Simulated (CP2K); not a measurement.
## Core excitations of sulfur dioxide

Where do the core excitations of sulfur dioxide lie (O K edge), and which settings decide that?

Main program and level: CP2K 2026.2; linear-response TDDFT with core-valence separation, all-electron GAPW.

This is a report of a sequence of runs, with most program output left out.

## (1) The structure

Bond lengths: O1–S2 1.450 Å, S2–O3 1.450 Å. Angles: O1–S2–O3 119.0°.

## (2) Geometry

The start structure is a rough guess, built from the bonding pattern.

The input, run.inp:

```
&GLOBAL
  PROJECT mol
  RUN_TYPE GEO_OPT
  PRINT_LEVEL LOW
  PREFERRED_DIAG_LIBRARY SCALAPACK
&END GLOBAL
&MOTION
  &GEO_OPT
    OPTIMIZER BFGS
    MAX_ITER 60
    MAX_FORCE 6.0E-4
    MAX_DR 6.0E-3
    RMS_DR 3.0E-3
  &END GEO_OPT
&END MOTION
&FORCE_EVAL
  &DFT
    BASIS_SET_FILE_NAME BASIS_MOLOPT_UZH
    POTENTIAL_FILE_NAME POTENTIAL_UZH
    CHARGE 0
    &MGRID
      CUTOFF 320
      REL_CUTOFF 40
    &END MGRID
    &SCF
      EPS_SCF 1.0E-6
      MAX_SCF 60
    &END SCF
    &XC
      &XC_FUNCTIONAL PBE
      &END XC_FUNCTIONAL
    &END XC
  &END DFT
  &SUBSYS
    &CELL
      ABC 10 10 10
      PERIODIC XYZ
    &END CELL
    &TOPOLOGY
      &CENTER_COORDINATES
      &END CENTER_COORDINATES
    &END TOPOLOGY
    &COORD
      O     1.249362    0.000000    0.735931
      S     0.000000    0.000000    0.000000
      O    -1.249362    0.000000    0.735931
    &END COORD
    &KIND O
      BASIS_SET TZV2P-MOLOPT-PBE-GTH-q6
      POTENTIAL GTH-PBE-q6
    &END KIND
    &KIND S
      BASIS_SET TZV2P-MOLOPT-PBE-GTH-q6
      POTENTIAL GTH-PBE-q6
    &END KIND
  &END SUBSYS
&END FORCE_EVAL
```

Started as:

```console
$ OMP_NUM_THREADS=2 cp2k.psmp -i run.inp -o run.out
```

Wall time 17 s (2 threads of Arm Neoverse V2, shared host); peak memory 0.58 GiB.

The optimisation converged. Bond lengths (Å): O1–S2 1.454, S2–O3 1.454.

## (3) O K edge, PBEh(45%), aug-cc-pVTZ

One atom of each bonding pattern is excited: O1 (bonded to S), counted 2 times.

The input, run.inp:

```
&GLOBAL
  PROJECT mol
  RUN_TYPE ENERGY
  PRINT_LEVEL LOW
  PREFERRED_DIAG_LIBRARY SCALAPACK
&END GLOBAL
&FORCE_EVAL
  &DFT
    BASIS_SET_FILE_NAME EMSL_BASIS_SETS
    POTENTIAL_FILE_NAME POTENTIAL
    AUTO_BASIS RI_XAS MEDIUM
    CHARGE 0
    &MGRID
      CUTOFF 300
      REL_CUTOFF 50
      NGRIDS 5
    &END MGRID
    &QS
      METHOD GAPW
    &END QS
    &POISSON
      PERIODIC NONE
      PSOLVER WAVELET
    &END POISSON
    &SCF
      SCF_GUESS ATOMIC
      EPS_SCF 1.0E-07
      MAX_SCF 60
    &END SCF
    &XC
      &XC_FUNCTIONAL
        &HYB_GGA_XC_PBEH
          _BETA 0.45
        &END HYB_GGA_XC_PBEH
      &END XC_FUNCTIONAL
      &HF
        FRACTION 0.45
        &MEMORY
          MAX_MEMORY 3600
        &END MEMORY
      &END HF
    &END XC
    &XAS_TDP
      &DONOR_STATES
        DEFINE_EXCITED BY_INDEX
        ATOM_LIST 1
        STATE_TYPES 1s
        N_SEARCH 7
        LOCALIZE
      &END DONOR_STATES
      TAMM_DANCOFF T
      N_EXCITED 30
      GRID O 150 200
      &KERNEL
        RI_REGION 3
        &XC_FUNCTIONAL
          &HYB_GGA_XC_PBEH
            _BETA 0.45
          &END HYB_GGA_XC_PBEH
        &END XC_FUNCTIONAL
        &EXACT_EXCHANGE
          FRACTION 0.45
        &END EXACT_EXCHANGE
      &END KERNEL
    &END XAS_TDP
    &LOCALIZE
    &END LOCALIZE
  &END DFT
  &SUBSYS
    &CELL
      ABC 11 11 11
      PERIODIC NONE
    &END CELL
    &TOPOLOGY
      &CENTER_COORDINATES
      &END CENTER_COORDINATES
    &END TOPOLOGY
    &COORD
      O     1.259406   -0.000000    0.242457
      S    -0.000001   -0.000000   -0.484920
      O    -1.259405    0.000000    0.242463
    &END COORD
    &KIND O
      BASIS_SET aug-cc-pVTZ
      POTENTIAL ALL
    &END KIND
    &KIND S
      BASIS_SET aug-cc-pVTZ
      POTENTIAL ALL
    &END KIND
  &END SUBSYS
&END FORCE_EVAL
```

The job ended after 29 s (2 threads; peak memory 1.6 GiB; 49 s of CPU time).

142 basis functions. The leading line of an atom is its first one with 35 % of the strongest within 2.5 eV of its lowest line over the strength cut. The first lines with a strength over 0.0015, states within 0.01 eV together:

| atom | energy (eV) | states | strength, one atom |
| --- | --- | --- | --- |
| O1 (bonded to S), 2 alike | 525.92 | 1 | 0.0376 |
|  | 531.14 | 1 | 0.0251 |
|  | 532.50 | 1 | 0.0172 |
|  | 533.18 | 1 | 0.0096 |
|  | 534.19 | 1 | 0.0039 |
|  | 535.00 | 1 | 0.0022 |
|  | 535.78 | 1 | 0.0086 |

On this uncorrected scale the thresholds (GW2X ionisation energy less its shift, from the run below) lie at O1 534.6 eV; lines above them are discretised continuum.

Broadened with Gaussians of full width 0.5 eV, alike atoms added (oscillator strength per eV; rows of zeros left out):

| E (eV) | sum |
| --- | --- |
| 525.25 | 0.001 |
| 525.50 | 0.021 |
| 525.75 | 0.103 |
| 526.00 | 0.131 |
| 526.25 | 0.042 |
| 526.50 | 0.003 |
| 530.50 | 0.001 |
| 530.75 | 0.017 |
| 531.00 | 0.075 |
| 531.25 | 0.083 |
| 531.50 | 0.023 |
| 531.75 | 0.002 |
| 532.00 | 0.004 |
| 532.25 | 0.033 |
| 532.50 | 0.065 |
| 532.75 | 0.037 |
| 533.00 | 0.029 |
| 533.25 | 0.034 |
| 533.50 | 0.012 |
| 533.75 | 0.004 |
| 534.00 | 0.012 |
| 534.25 | 0.015 |
| 534.50 | 0.006 |
| 534.75 | 0.005 |
| 535.00 | 0.008 |
| 535.25 | 0.006 |
| 535.50 | 0.016 |
| 535.75 | 0.041 |
| 536.00 | 0.039 |
| 536.25 | 0.017 |
| 536.50 | 0.011 |
| 536.75 | 0.012 |
| 537.00 | 0.004 |
| 537.50 | 0.001 |
| 537.75 | 0.004 |
| 538.00 | 0.010 |
| 538.25 | 0.014 |
| 538.50 | 0.024 |
| 538.75 | 0.034 |
| 539.00 | 0.019 |
| 539.25 | 0.016 |
| 539.50 | 0.013 |
| 539.75 | 0.004 |

## (4) GW2X correction, O K edge

Changed: GW2X switched on. The orbitals of the earlier run with this functional and basis are copied in, so most of the SCF is skipped.

run.inp: that of step 3 with these lines changed.

```diff
@@ -25,3 +25,3 @@
     &SCF
-      SCF_GUESS ATOMIC
+      SCF_GUESS RESTART
       EPS_SCF 1.0E-07
@@ -64,2 +64,4 @@
       &END KERNEL
+      &GW2X
+      &END GW2X
     &END XAS_TDP
```

Run time: 14 s. Hardware: 2 threads; peak memory 1.6 GiB; 23 s of CPU time.

The closing ENERGY line (-547.274 Ha) differs from the SCF total energy (-548.410 Ha); it is printed after the GW2X step and isn't used here.

Against PBEh(45%) in aug-cc-pVTZ, the leading line moves by +2.24 eV, to 528.16 eV.

| atom | GW2X shift (eV) | core ionisation energy (eV) | leading line (eV) | term value (eV) |
| --- | --- | --- | --- | --- |
| O1 | 2.24 | 536.82 | 528.16 | 8.66 |

## (5) Another functional, O K edge

Changed: functional from PBEh(45%) to BHandHLYP.

run.inp: that of step 3 with these lines changed.

```diff
@@ -31,8 +31,7 @@
       &XC_FUNCTIONAL
-        &HYB_GGA_XC_PBEH
-          _BETA 0.45
-        &END HYB_GGA_XC_PBEH
+        &HYB_GGA_XC_BHANDHLYP
+        &END HYB_GGA_XC_BHANDHLYP
       &END XC_FUNCTIONAL
       &HF
-        FRACTION 0.45
+        FRACTION 0.5
         &MEMORY
@@ -56,8 +55,7 @@
         &XC_FUNCTIONAL
-          &HYB_GGA_XC_PBEH
-            _BETA 0.45
-          &END HYB_GGA_XC_PBEH
+          &HYB_GGA_XC_BHANDHLYP
+          &END HYB_GGA_XC_BHANDHLYP
         &END XC_FUNCTIONAL
         &EXACT_EXCHANGE
-          FRACTION 0.45
+          FRACTION 0.5
         &END EXACT_EXCHANGE
```

Run time: 28 s. Hardware: 2 threads; peak memory 1.6 GiB; 48 s of CPU time.

Against PBEh(45%) in aug-cc-pVTZ, the leading line moves by +2.50 eV, to 528.42 eV; the strength of O1's goes from 0.0376 to 0.0399. The next line of O1 over the strength cut lies 5.27 eV higher, against 5.22.

## (6) Another functional, O K edge

Changed: functional from PBEh(45%) to PBEh(60%).

run.inp: that of step 3 with these lines changed.

```diff
@@ -32,3 +32,3 @@
         &HYB_GGA_XC_PBEH
-          _BETA 0.45
+          _BETA 0.60
         &END HYB_GGA_XC_PBEH
@@ -36,3 +36,3 @@
       &HF
-        FRACTION 0.45
+        FRACTION 0.6
         &MEMORY
@@ -57,3 +57,3 @@
           &HYB_GGA_XC_PBEH
-            _BETA 0.45
+            _BETA 0.60
           &END HYB_GGA_XC_PBEH
@@ -61,3 +61,3 @@
         &EXACT_EXCHANGE
-          FRACTION 0.45
+          FRACTION 0.6
         &END EXACT_EXCHANGE
```

It took 28 s on 2 threads; peak memory 1.6 GiB; 47 s of CPU time.

Against PBEh(45%) in aug-cc-pVTZ, the leading line moves by +5.87 eV, to 531.79 eV; the strength of O1's goes from 0.0376 to 0.0436. The next line of O1 over the strength cut lies 5.47 eV higher, against 5.22.

## (7) The O K edge level by level

| level | exact exchange (%) | O1 (eV) |
| --- | --- | --- |
| PBEh(45%) | 45 | 525.92 |
| BHandHLYP | 50 | 528.42 |
| PBEh(60%) | 60 | 531.79 |
| PBEh(45%) + GW2X | 45 | 528.16 |

Leading lines.

## (8) Summary of results

```json
{"O 1s ionisation energy, PBEh(45%) + GW2X": "O1 536.82 eV", "O K edge, leading lines, PBEh(45%) + GW2X": "O1 528.16 eV"}
```

**Reading.** At the O K edge the leading line of O1 moves from 525.9 eV (PBEh(45%)) to 531.8 eV (PBEh(60%)); with GW2X it lies at 528.2 eV (PBEh(45%)). Runs at the S K edge aren't shown: these contracted bases don't describe a second-row 1s level, and GW2X moved it by tens of eV. Lines are vertical, at one geometry, with no vibrational structure. GW2X ionisation energies and lines can be off by 1 to 2 eV either way, and a good line position may hide errors that cancel. These values hold no scalar relativity, about 0.4 eV for O 1s. Rydberg lines, and the discretised continuum above threshold, depend on the basis and the box.

[Logs are printed without paths, hosts, clocks, repeated set-up lines and the standing remarks that a program may print on its own settings, such as how far it seeks lower states.]

[Hosts, paths, dates, database ids (printed as entryN), source tags and the programs' standing remarks are cut or masked in the printed files.]
